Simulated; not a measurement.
# Ta wire along [110], 5 atoms a period: bands by functional and under strain

Aim: is the Ta wire along [110], 5 atoms a period a metal or a semiconductor?

Calculated with an electronic-structure code; DFT PBE, plane waves, PAW; relaxation of a wire's period, in the first sound run; inputs show where later runs differ.

## (1) Starting point

The cell holds 5 atoms: 5 Ta. Cell: a = 10.120 Å, b = 9.148 Å, c = 4.695 Å, α = 90.0°, β = 90.0°, γ = 90.0°. Vacuum lies along a and b. The structure's axis is c.

## (2) The relaxed wire

Band widths follow the bond lengths, so the wire is relaxed first. The atoms and the third cell vector are free; the box across stays fixed as vacuum. A Fermi-Dirac smearing is set since the result may be a metal. The pressure printed is a third of the stress's trace over the whole box, vacuum included; only the stress along the axis is relaxed.

input.yaml reads:

```yaml
crystal:
  lattice:
    - [10.12, 0.0, 0.0]
    - [0.0, 9.148, 0.0]
    - [0.0, 0.0, 4.6951890271]
  atoms:
    - { symbol: Ta, position: [0.5, 0.371665938, 0.0] }
    - { symbol: Ta, position: [0.335968379, 0.371665938, 0.5] }
    - { symbol: Ta, position: [0.5, 0.628289737, 0.5] }
    - { symbol: Ta, position: [0.664031621, 0.371665938, 0.5] }
    - { symbol: Ta, position: [0.664031621, 0.628289737, 0.0] }
kpoints:
  mp_grid: { grid: [1, 1, 18] }
scf:
  occupations: { method: fermi_dirac, width: 0.05 }
hamiltonian:
  xc: pbe
relax:
  cell: { fix: [a, b, alpha, beta, gamma] }
  max_steps: 60
```

On the command line:

```console
$ dft run input.yaml --threads 8 --pin off --max-ram 16384MiB --backend cpu --events-out ev --progress --plain --runs-dir out
```

Numbers of over 12 decimals in the logs are rounded to 6 here.

What it wrote:

```text
Engine: dft, x86_64-unknown-linux-gnu
Pseudopotentials: kind: paw
Pseudopotential: Ta, paw, valence charge 13, recommended cutoff 420 eV (normal), Ta.paw
Functional definition: PBE
  parameter kappa = 0.804
  parameter beta = 0.066725
  exchange = pbe_x(kappa = kappa, mu = beta*pi^2/3)
  correlation = pbe_c(beta = beta)
Crystal: 5 atoms, lattice volume = 434.670 Å³
Basis set: ecut = 420 eV, 8457 PW (Γ), exchange–correlation on 144×128×64 points (8 copies of the dense FFT grid, shifted against one another)
Bands: 39, of which v1, the nominal top of the filled ones, is band 33 counted from 1 (32 counted from 0)
Symmetry: 2 space group operations
Space group: Pm (ITA 6), of the structure as read, at distance tolerance 7.6e-5 Å
k-points: 10 of 18
Non-local potential: Ta, projectors of the file, l = 0: 3, l = 1: 2, l = 2: 2, l = 3: 1
PAW form: soft (Blöchl's): semilocal exchange-correlation on the pseudo side does not see the compensation charge
PAW one-centre angular grid: Ta, 590 points (default); XC on 64 Gauss nodes
Initial density: superposition of atomic densities (neutral atoms: chi_scale 0, normalization atom), corrected by the library's trained network
Initial wavefunctions: pseudopotential atomic-orbital guess
Functional: x = pbe(κ = 0.804, μ = 0.219515), c = pbe(β = 0.066725)
SCF iter   1: F=—  HF=-49645.802184 eV  |F-HF|=—  |Δ(HF+E_count)|=         —  Δρ=8.58e-3  dr2=1.49e0  ethr=1.77e-3  ⟨swp⟩=8.6  Hψ=1690  notcnv=0
preconditioner: auto → LDOS  [metal: Δε(μ)=0.066 eV  Ē_g=2.203 eV  σ=0.050 eV  W_gap=0.30  n_scr=64 (ndim 8)  ℏωp=8.9 eV  f_vac=0.513  D(μ)=6.06/eV (n_scr^D=30)  β→1.0]
SCF iter   2: F=—  HF=-49645.761316 eV  |F-HF|=—  |Δ(HF+E_count)|=   4.09e-2  Δρ=8.14e-3  dr2=1.46e0  ethr=1.77e-3  ⟨swp⟩=3.8  Hψ=698  notcnv=0
SCF iter   3: F=—  HF=-49645.681642 eV  |F-HF|=—  |Δ(HF+E_count)|=   7.97e-2  Δρ=1.44e-3  dr2=3.89e-2  ethr=1.77e-3  ⟨swp⟩=3.1  Hψ=588  notcnv=0
SCF iter   4: F=—  HF=-49645.680519 eV  |F-HF|=—  |Δ(HF+E_count)|=   1.12e-3  Δρ=5.40e-4  dr2=5.36e-3  ethr=5.98e-5  ⟨swp⟩=2.0  Hψ=572  notcnv=0
SCF iter   5: F=—  HF=-49645.680391 eV  |F-HF|=—  |Δ(HF+E_count)|=   1.28e-4  Δρ=2.68e-4  dr2=1.02e-3  ethr=8.25e-6  ⟨swp⟩=2.0  Hψ=518  notcnv=0
SCF iter   6: F=—  HF=-49645.680388 eV  |F-HF|=—  |Δ(HF+E_count)|=   3.48e-6  Δρ=1.03e-4  dr2=1.65e-4  ethr=1.57e-6  ⟨swp⟩=2.0  Hψ=499  notcnv=0
SCF iter   7: F=—  HF=-49645.680400 eV  |F-HF|=—  |Δ(HF+E_count)|=   1.20e-5  Δρ=4.53e-5  dr2=3.12e-5  ethr=2.55e-7  ⟨swp⟩=2.0  Hψ=466  notcnv=0
SCF iter   8: F=—  HF=-49645.680712 eV  |F-HF|=—  |Δ(HF+E_count)|=   3.12e-4  Δρ=1.59e-5  dr2=4.24e-6  ethr=4.80e-8  ⟨swp⟩=2.0  Hψ=517  notcnv=0
SCF iter   9: F=—  HF=-49645.680712 eV  |F-HF|=—  |Δ(HF+E_count)|=   6.50e-7  Δρ=4.72e-6  dr2=2.30e-7  ethr=6.53e-9  ⟨swp⟩=2.1  Hψ=528  notcnv=0
SCF iter  10: F=-49645.680712 eV  HF=-49645.680712 eV  |F-HF|=2.75e-8  |Δ(HF+E_count)|=   1.22e-7  Δρ=2.16e-6  dr2=6.35e-8  ethr=1.54e-10  ⟨swp⟩=6.1  Hψ=1497  notcnv=0
SCF 1 converged in 10 iterations: F = -49645.680712 eV  dr2 = 6.35e-8
  greatest PAW one-centre occupation: 0.999 electrons in one spin orbital (limit 2), on the Ta atom at site 0 (counted from 0), in its partial waves of l = 0
relax step   1: F+E_penalty+E_count = -49645.68071225 eV  Δ(F+E_penalty+E_count) = +0.000e0 eV  max|allowed force component| = 3.704e0 eV/Å  Δτ_max = 0.0000 Å  P = -5.853 GPa  Ω = 434.670 Å³  fix = [a, b, alpha, beta, gamma]  reactions: a -5.063, b -4.954 GPa; gamma +0.875 GPa/rad  (10 SCF iters, dr2 threshold 1.00e-7 eV, accepted)
Crystal: 5 atoms, lattice volume = 426.437 Å³
Basis set: ecut = 420 eV, 8349 PW (Γ), exchange–correlation on 144×128×64 points (8 copies of the dense FFT grid, shifted against one another)
Initial density: handed on by an earlier stage of this run
Initial wavefunctions: those handed on with the density
SCF iter   1: F=—  HF=-49648.474996 eV  |F-HF|=—  |Δ(HF+E_count)|=         —  Δρ=1.52e-2  dr2=2.93e0  ethr=3.10e-3  ⟨swp⟩=12.2  Hψ=1908  notcnv=0
preconditioner: auto → LDOS  [metal: Δε(μ)=0.102 eV  Ē_g=2.739 eV  σ=0.050 eV  W_gap=0.43  n_scr=64 (ndim 8)  ℏωp=9.0 eV  f_vac=0.559  D(μ)=5.59/eV (n_scr^D=30)  β→1.0]
SCF iter   2: F=—  HF=-49648.589597 eV  |F-HF|=—  |Δ(HF+E_count)|=   1.15e-1  Δρ=1.51e-2  dr2=4.40e0  ethr=3.10e-3  ⟨swp⟩=4.5  Hψ=1045  notcnv=0
SCF iter   3: F=—  HF=-49648.021582 eV  |F-HF|=—  |Δ(HF+E_count)|=   5.68e-1  Δρ=2.27e-3  dr2=3.98e-2  ethr=3.10e-3  ⟨swp⟩=3.0  Hψ=650  notcnv=0
SCF iter   4: F=—  HF=-49648.028059 eV  |F-HF|=—  |Δ(HF+E_count)|=   6.48e-3  Δρ=8.64e-4  dr2=7.34e-3  ethr=6.12e-5  ⟨swp⟩=2.6  Hψ=754  notcnv=0
SCF iter   5: F=—  HF=-49648.027949 eV  |F-HF|=—  |Δ(HF+E_count)|=   1.10e-4  Δρ=3.62e-4  dr2=2.10e-3  ethr=1.13e-5  ⟨swp⟩=2.7  Hψ=693  notcnv=0
SCF iter   6: F=—  HF=-49648.028018 eV  |F-HF|=—  |Δ(HF+E_count)|=   6.86e-5  Δρ=1.74e-4  dr2=3.37e-4  ethr=3.23e-6  ⟨swp⟩=2.0  Hψ=500  notcnv=0
SCF iter   7: F=—  HF=-49648.028309 eV  |F-HF|=—  |Δ(HF+E_count)|=   2.92e-4  Δρ=6.27e-5  dr2=4.36e-5  ethr=5.18e-7  ⟨swp⟩=2.0  Hψ=511  notcnv=0
SCF iter   8: F=—  HF=-49648.028316 eV  |F-HF|=—  |Δ(HF+E_count)|=   6.57e-6  Δρ=2.48e-5  dr2=4.75e-6  ethr=6.71e-8  ⟨swp⟩=2.0  Hψ=505  notcnv=0
SCF iter   9: F=—  HF=-49648.028317 eV  |F-HF|=—  |Δ(HF+E_count)|=   1.19e-6  Δρ=9.89e-6  dr2=7.89e-7  ethr=7.31e-9  ⟨swp⟩=2.0  Hψ=534  notcnv=0
SCF iter  10: F=-49648.028317 eV  HF=-49648.028317 eV  |F-HF|=5.40e-8  |Δ(HF+E_count)|=   1.79e-7  Δρ=3.85e-6  dr2=1.26e-7  ethr=7.69e-10  ⟨swp⟩=5.9  Hψ=1496  notcnv=0
SCF 2 converged in 10 iterations: F = -49648.028317 eV  dr2 = 1.26e-7
  greatest PAW one-centre occupation: 1.000 electrons in one spin orbital (limit 2), on the Ta atom at site 2 (counted from 0), in its partial waves of l = 0
relax step   2: F+E_penalty+E_count = -49648.02831732 eV  Δ(F+E_penalty+E_count) = -2.348e0 eV  max|allowed force component| = 2.293e0 eV/Å  Δτ_max = 0.1992 Å  P = -2.173 GPa  Ω = 426.437 Å³  energy of the carried Pulay correction = +4.862e-4 eV  fix = [a, b, alpha, beta, gamma]  reactions: a -1.825, b -1.576 GPa; gamma +0.689 GPa/rad  (10 SCF iters, dr2 threshold 5.00e-7 eV, accepted)
Crystal: 5 atoms, lattice volume = 422.536 Å³
Basis set: ecut = 420 eV, 8257 PW (Γ), exchange–correlation on 144×128×64 points (8 copies of the dense FFT grid, shifted against one another)
iter 1 solved again at ethr=1.30e-3 eV; its pass at ethr=3.10e-3 eV (dr2=8.43e-1 eV) is discarded
SCF iter   1: F=—  HF=-49648.798202 eV  |F-HF|=—  |Δ(HF+E_count)|=         —  Δρ=1.18e-2  dr2=8.82e-1  ethr=1.30e-3  ⟨swp⟩=1.0  Hψ=2382  notcnv=0
[...]
relax step  19: F+E_penalty+E_count = -49648.86625139 eV  Δ(F+E_penalty+E_count) = -9.943e-3 eV  max|allowed force component| = 2.081e-1 eV/Å  Δτ_max = 0.2000 Å  P = -0.157 GPa  Ω = 410.517 Å³  energy of the carried Pulay correction = +1.453e-3 eV  fix = [a, b, alpha, beta, gamma]  reactions: a +0.083, b -0.436 GPa; gamma -0.011 GPa/rad  (9 SCF iters, dr2 threshold 5.00e-7 eV, accepted)
relax step  20: F+E_penalty+E_count = -49648.87739177 eV  Δ(F+E_penalty+E_count) = -1.114e-2 eV  max|allowed force component| = 9.657e-2 eV/Å  Δτ_max = 0.1769 Å  P = -0.058 GPa  Ω = 407.566 Å³  energy of the carried Pulay correction = +1.637e-3 eV  fix = [a, b, alpha, beta, gamma]  reactions: a +0.015, b -0.213 GPa; gamma -0.016 GPa/rad  (9 SCF iters, dr2 threshold 5.00e-7 eV, accepted)
relax step  21: F+E_penalty+E_count = -49648.87848586 eV  Δ(F+E_penalty+E_count) = -1.094e-3 eV  max|allowed force component| = 3.300e-2 eV/Å  Δτ_max = 0.0350 Å  P = -0.110 GPa  Ω = 407.949 Å³  energy of the carried Pulay correction = +1.613e-3 eV  fix = [a, b, alpha, beta, gamma]  reactions: a -0.056, b -0.262 GPa; gamma -0.020 GPa/rad  (7 SCF iters, dr2 threshold 5.00e-7 eV, accepted)
relax step  22: F+E_penalty+E_count = -49648.87857003 eV  Δ(F+E_penalty+E_count) = -8.417e-5 eV  max|allowed force component| = 1.474e-2 eV/Å  Δτ_max = 0.0069 Å  P = -0.103 GPa  Ω = 407.730 Å³  energy of the carried Pulay correction = +1.627e-3 eV  fix = [a, b, alpha, beta, gamma]  reactions: a -0.055, b -0.254 GPa; gamma -0.015 GPa/rad  (6 SCF iters, dr2 threshold 6.80e-8 eV, accepted)
relax step  23: F+E_penalty+E_count = -49648.87848802 eV  Δ(F+E_penalty+E_count) = +8.201e-5 eV  max|allowed force component| = 3.723e-2 eV/Å  Δτ_max = 0.0110 Å  P = -0.155 GPa  Ω = 407.723 Å³  energy of the carried Pulay correction = +1.627e-3 eV  fix = [a, b, alpha, beta, gamma]  (8 SCF iters, dr2 threshold 1.36e-8 eV, rejected (line search))
relax step  24: F+E_penalty+E_count = -49648.87856861 eV  Δ(F+E_penalty+E_count) = +1.421e-6 eV  max|allowed force component| = 3.109e-2 eV/Å  Δτ_max = 0.0025 Å  P = -0.101 GPa  Ω = 407.450 Å³  energy of the carried Pulay correction = +1.644e-3 eV  fix = [a, b, alpha, beta, gamma]  (11 SCF iters, rejected (line search))
relax step  25: F+E_penalty+E_count = -49648.87860137 eV  Δ(F+E_penalty+E_count) = -3.134e-5 eV  max|allowed force component| = 7.587e-3 eV/Å  Δτ_max = 0.0013 Å  P = -0.106 GPa  Ω = 407.636 Å³  energy of the carried Pulay correction = +1.632e-3 eV  fix = [a, b, alpha, beta, gamma]  reactions: a -0.065, b -0.256 GPa; gamma -0.018 GPa/rad  (10 SCF iters, accepted)
Basis set: ecut = 420 eV, 7965 PW (Γ), exchange–correlation on 144×128×60 points (8 copies of the dense FFT grid, shifted against one another)
Initial wavefunctions: pseudopotential atomic-orbital guess (no wavefunctions were taken with the density)
iter 1 solved again at ethr=5.36e-6 eV; its pass at ethr=3.10e-3 eV (dr2=3.48e-3 eV) is discarded
SCF iter   1: F=—  HF=-49648.877263 eV  |F-HF|=—  |Δ(HF+E_count)|=         —  Δρ=4.56e-5  dr2=1.00e-6  ethr=5.36e-6  ⟨swp⟩=3.9  Hψ=2745  notcnv=0
eigensolver tolerance schedule: the retry pair's looser diagonalisation over-reported the residual by 3479.70 of it (diagonalisation noise at an unbounded share of the residual, at the tolerance the schedule requests for it); recorded, not acted on — ethr = c·dr2/N_el stays at c = 1.0e-1
preconditioner: auto → LDOS  [metal: Δε(μ)=0.037 eV  Ē_g=2.839 eV  σ=0.050 eV  W_gap=0.18  n_scr=56 (ndim 8)  ℏωp=9.2 eV  f_vac=0.561  D(μ)=4.75/eV (n_scr^D=18)  β→1.0]
SCF iter   2: F=—  HF=-49648.877450 eV  |F-HF|=—  |Δ(HF+E_count)|=   1.87e-4  Δρ=7.79e-6  dr2=3.85e-7  ethr=1.54e-9  ⟨swp⟩=3.9  Hψ=1047  notcnv=0
SCF iter   3: F=—  HF=-49648.877450 eV  |F-HF|=—  |Δ(HF+E_count)|=   4.61e-8  Δρ=3.71e-6  dr2=2.09e-7  ethr=5.92e-10  ⟨swp⟩=2.0  Hψ=669  notcnv=0
SCF iter   4: F=—  HF=-49648.877450 eV  |F-HF|=—  |Δ(HF+E_count)|=   3.36e-8  Δρ=1.41e-6  dr2=1.96e-8  ethr=3.21e-10  ⟨swp⟩=2.0  Hψ=504  notcnv=0
SCF iter   5: F=—  HF=-49648.877450 eV  |F-HF|=—  |Δ(HF+E_count)|=   4.37e-9  Δρ=3.86e-7  dr2=2.19e-9  ethr=3.01e-11  ⟨swp⟩=2.8  Hψ=690  notcnv=0
SCF iter   6: F=—  HF=-49648.877450 eV  |F-HF|=—  |Δ(HF+E_count)|=  2.47e-10  Δρ=1.56e-7  dr2=3.63e-10  ethr=3.38e-12  ⟨swp⟩=2.2  Hψ=557  notcnv=0
SCF iter   7: F=-49648.877450 eV  HF=-49648.877450 eV  |F-HF|=1.46e-11  |Δ(HF+E_count)|=  3.64e-11  Δρ=5.99e-8  dr2=4.43e-11  ethr=1.00e-12  ⟨swp⟩=4.2  Hψ=1634  notcnv=0
SCF 26 converged in 7 iterations: F = -49648.877450 eV  dr2 = 4.43e-11
relax step  26: F+E_penalty+E_count = -49648.87744982 eV  Δ(F+E_penalty+E_count) = +1.152e-3 eV  max|allowed force component| = 7.648e-3 eV/Å  Δτ_max = 0.0000 Å  P = -0.109 GPa  Ω = 407.636 Å³  fix = [a, b, alpha, beta, gamma]  reactions: a -0.065, b -0.257 GPa; gamma -0.018 GPa/rad  stress off target by 4.04e-3 GPa on what of the cell is left free  SCF on the basis re-selected at this cell (its energy is not comparable with the rows above)  (7 SCF iters)
basis re-selected at this cell: Δ(F+E_penalty+E_count) = +1.152e-3 eV, ΔP = -0.002 GPa vs the last step (what re-selecting the basis moved, of the pressure what is left beyond the Pulay correction that the steps carried, after the strain that the cell walked since its last selection, with what the two solves' SCF thresholds leave and, on support functions, any second-order correction that the steps lacked; it is no measure of the basis error at this ecutwfc). The dense FFT grid was sized anew with the basis: this SCF ran on 72×64×30 points, the steps before it on 72×64×32, so part of this shift can come from that change (see relax.cell in the input reference). [rest of the remark cut]
SCF converged after 7 iterations
Free energy (F): -49648.877450 eV
Harris-Foulkes:  -49648.877450 eV  (|F-HF|=1.46e-11)
Internal energy: -49648.837250 eV  (E = F + TS)
E sigma→0 (E₀):  -49648.857350 eV
Entropy (-TS):   -0.040200 eV (-8.040 meV/atom)
Fermi energy:    1.697561 eV
--- Per-component energies (eV) ---
  E_band       = -1636.609944
  E_kinetic    = 1820.669533
  E_local      = -16152.095552  (includes V_loc(G=0)·N_el)
  E_nonlocal   = 84.081260
  E_hartree    = 7089.795972
  E_xc         = -1080.879231
  E_vxc        = -1004.822127  (∫ρ·V_xc dr)
  E_paw        = -41983.727070  (= ΣΔE_a)
  E_vpaw       = -564.036025  (= ΣTr[D̂ρ^β])
  E_aug_tail   = 0.000750  (compensation charges beyond the density's cutoff)
  E_ewald      = 573.317087
  E_smearing   = -0.040200  (= −TS)
  E_closure    = 0.000000  (closes the sum)
  Σ components = -49648.877450   (vs F -49648.877450, Δ=0.00e0)
--- Forces (eV/Å), atoms counted from 1 ---
  atom   1  Ta    -0.00764711     0.00014228    -0.00000000
  atom   2  Ta    -0.00280625     0.00193530    -0.00000000
  atom   3  Ta     0.00024603    -0.00446361     0.00000000
  atom   4  Ta     0.00626986     0.00397296     0.00000000
  atom   5  Ta     0.00394267    -0.00159607     0.00000000
  max |Σ_I F_I| component: 9.14e-6 eV/Å
--- Stress (GPa, compression-positive) ---
       -0.065179       0.018165      -0.000000
        0.018165      -0.256521       0.000000
       -0.000000       0.000000      -0.004035
  P = ⅓ Tr σ = -0.1086 GPa (-1.086 kbar)
--- Relaxed structure (25 steps of the walk, 20 accepted, 1 SCFs on fresh bases) ---
  F+E_penalty+E_count = -49648.87744982 eV   max|allowed force component| = 7.648e-3 eV/Å   (the final SCF, on the basis selected at the relaxed cell)
  cell:  # Å, volume = 407.6355 Å³
    - [10.12, 0, 0]
    - [0, 9.148, 0]
    - [0, 0, 4.403169]
  atoms:
    - { symbol: Ta, position: [0.453421, 0.445708, 1.1146163955763826e-17] }
    - { symbol: Ta, position: [0.346757, 0.514946, 0.5] }
    - { symbol: Ta, position: [0.589426, 0.613744, 0.5] }
    - { symbol: Ta, position: [0.569813, 0.331086, 0.5] }
    - { symbol: Ta, position: [0.704614, 0.466092, -9.711213646332119e-18] }
```

The job ended after 22 s (8 threads of AMD EPYC 9R45, shared host; peak memory 1.1 GiB; 2.6 min of CPU time).

Relaxation path (22 of 26):

```tsv
step	energy less that of the first step (eV)	largest force component (eV/Å)	pressure (GPa)	volume (Å³)
1	0.0000	3.7037	-5.85	434.67
2	-2.3476	2.2929	-2.17	426.44
3	-2.9872	0.7360	0.30	422.54
5	-3.0435	0.3934	-0.17	414.07
6	-3.0465	0.4324	-0.06	405.21
7	-3.0698	0.0954	0.10	407.31
8	-3.0693	0.1159	0.11	410.41
9	-3.0716	0.0659	0.06	407.90
11	-3.0835	0.2548	-0.24	409.53
12	-3.0903	0.4644	-0.52	408.19
13	-3.1110	0.1953	-0.15	405.26
14	-3.1240	0.4243	0.09	405.00
15	-3.1225	0.8062	-0.92	405.30
16	-3.1463	0.2413	0.04	405.30
18	-3.1756	0.2398	-0.28	406.98
19	-3.1855	0.2081	-0.16	410.52
20	-3.1967	0.0966	-0.06	407.57
21	-3.1978	0.0330	-0.11	407.95
22	-3.1979	0.0147	-0.10	407.73
24	-3.1979	0.0311	-0.10	407.45
25	-3.1979	0.0076	-0.11	407.64
26*	-3.1967	0.0076	-0.11	407.64
```

Relaxation steps marked * repeat the geometry before them on a plane-wave basis chosen anew for their cell, so energy and pressure can jump there. Other such steps can lie between the rows shown. Relaxation steps 4, 8, 15, 23, 24 were tried and not accepted.

The run keeps the 2 symmetry operations that it works with, so distortions that break them were not tested.

```tsv
cell as run	before	after	change
c (Å)	4.695	4.403	-6.2 %
```

The atoms that moved most (Å, along periodic axes as changes of fractional coordinates times the final cell, across vacuum about the mean position):

```tsv
atom	dx	dy	dz	length
Ta5	0.411	-1.484	0.000	1.540
Ta2	0.109	1.311	0.000	1.315
Ta4	-0.953	-0.371	0.000	1.023
Ta3	0.905	-0.133	0.000	0.915
Ta1	-0.471	0.677	0.000	0.825
```

Numbers from this step:

* energy at zero smearing: -49648.8574 eV
* cell length along the wire: 4.403 Å

The cell's length comes to 4.403 Å with spin left out.

(Continued in part 2 of 3.)

[Logs are printed without paths, hosts, clocks, repeated set-up lines and the standing remarks that a program may print on its own settings, such as how far it seeks lower states.]

[Hosts, paths, dates, database ids (printed as entryN), source tags and the programs' standing remarks are cut or masked in the printed files.]
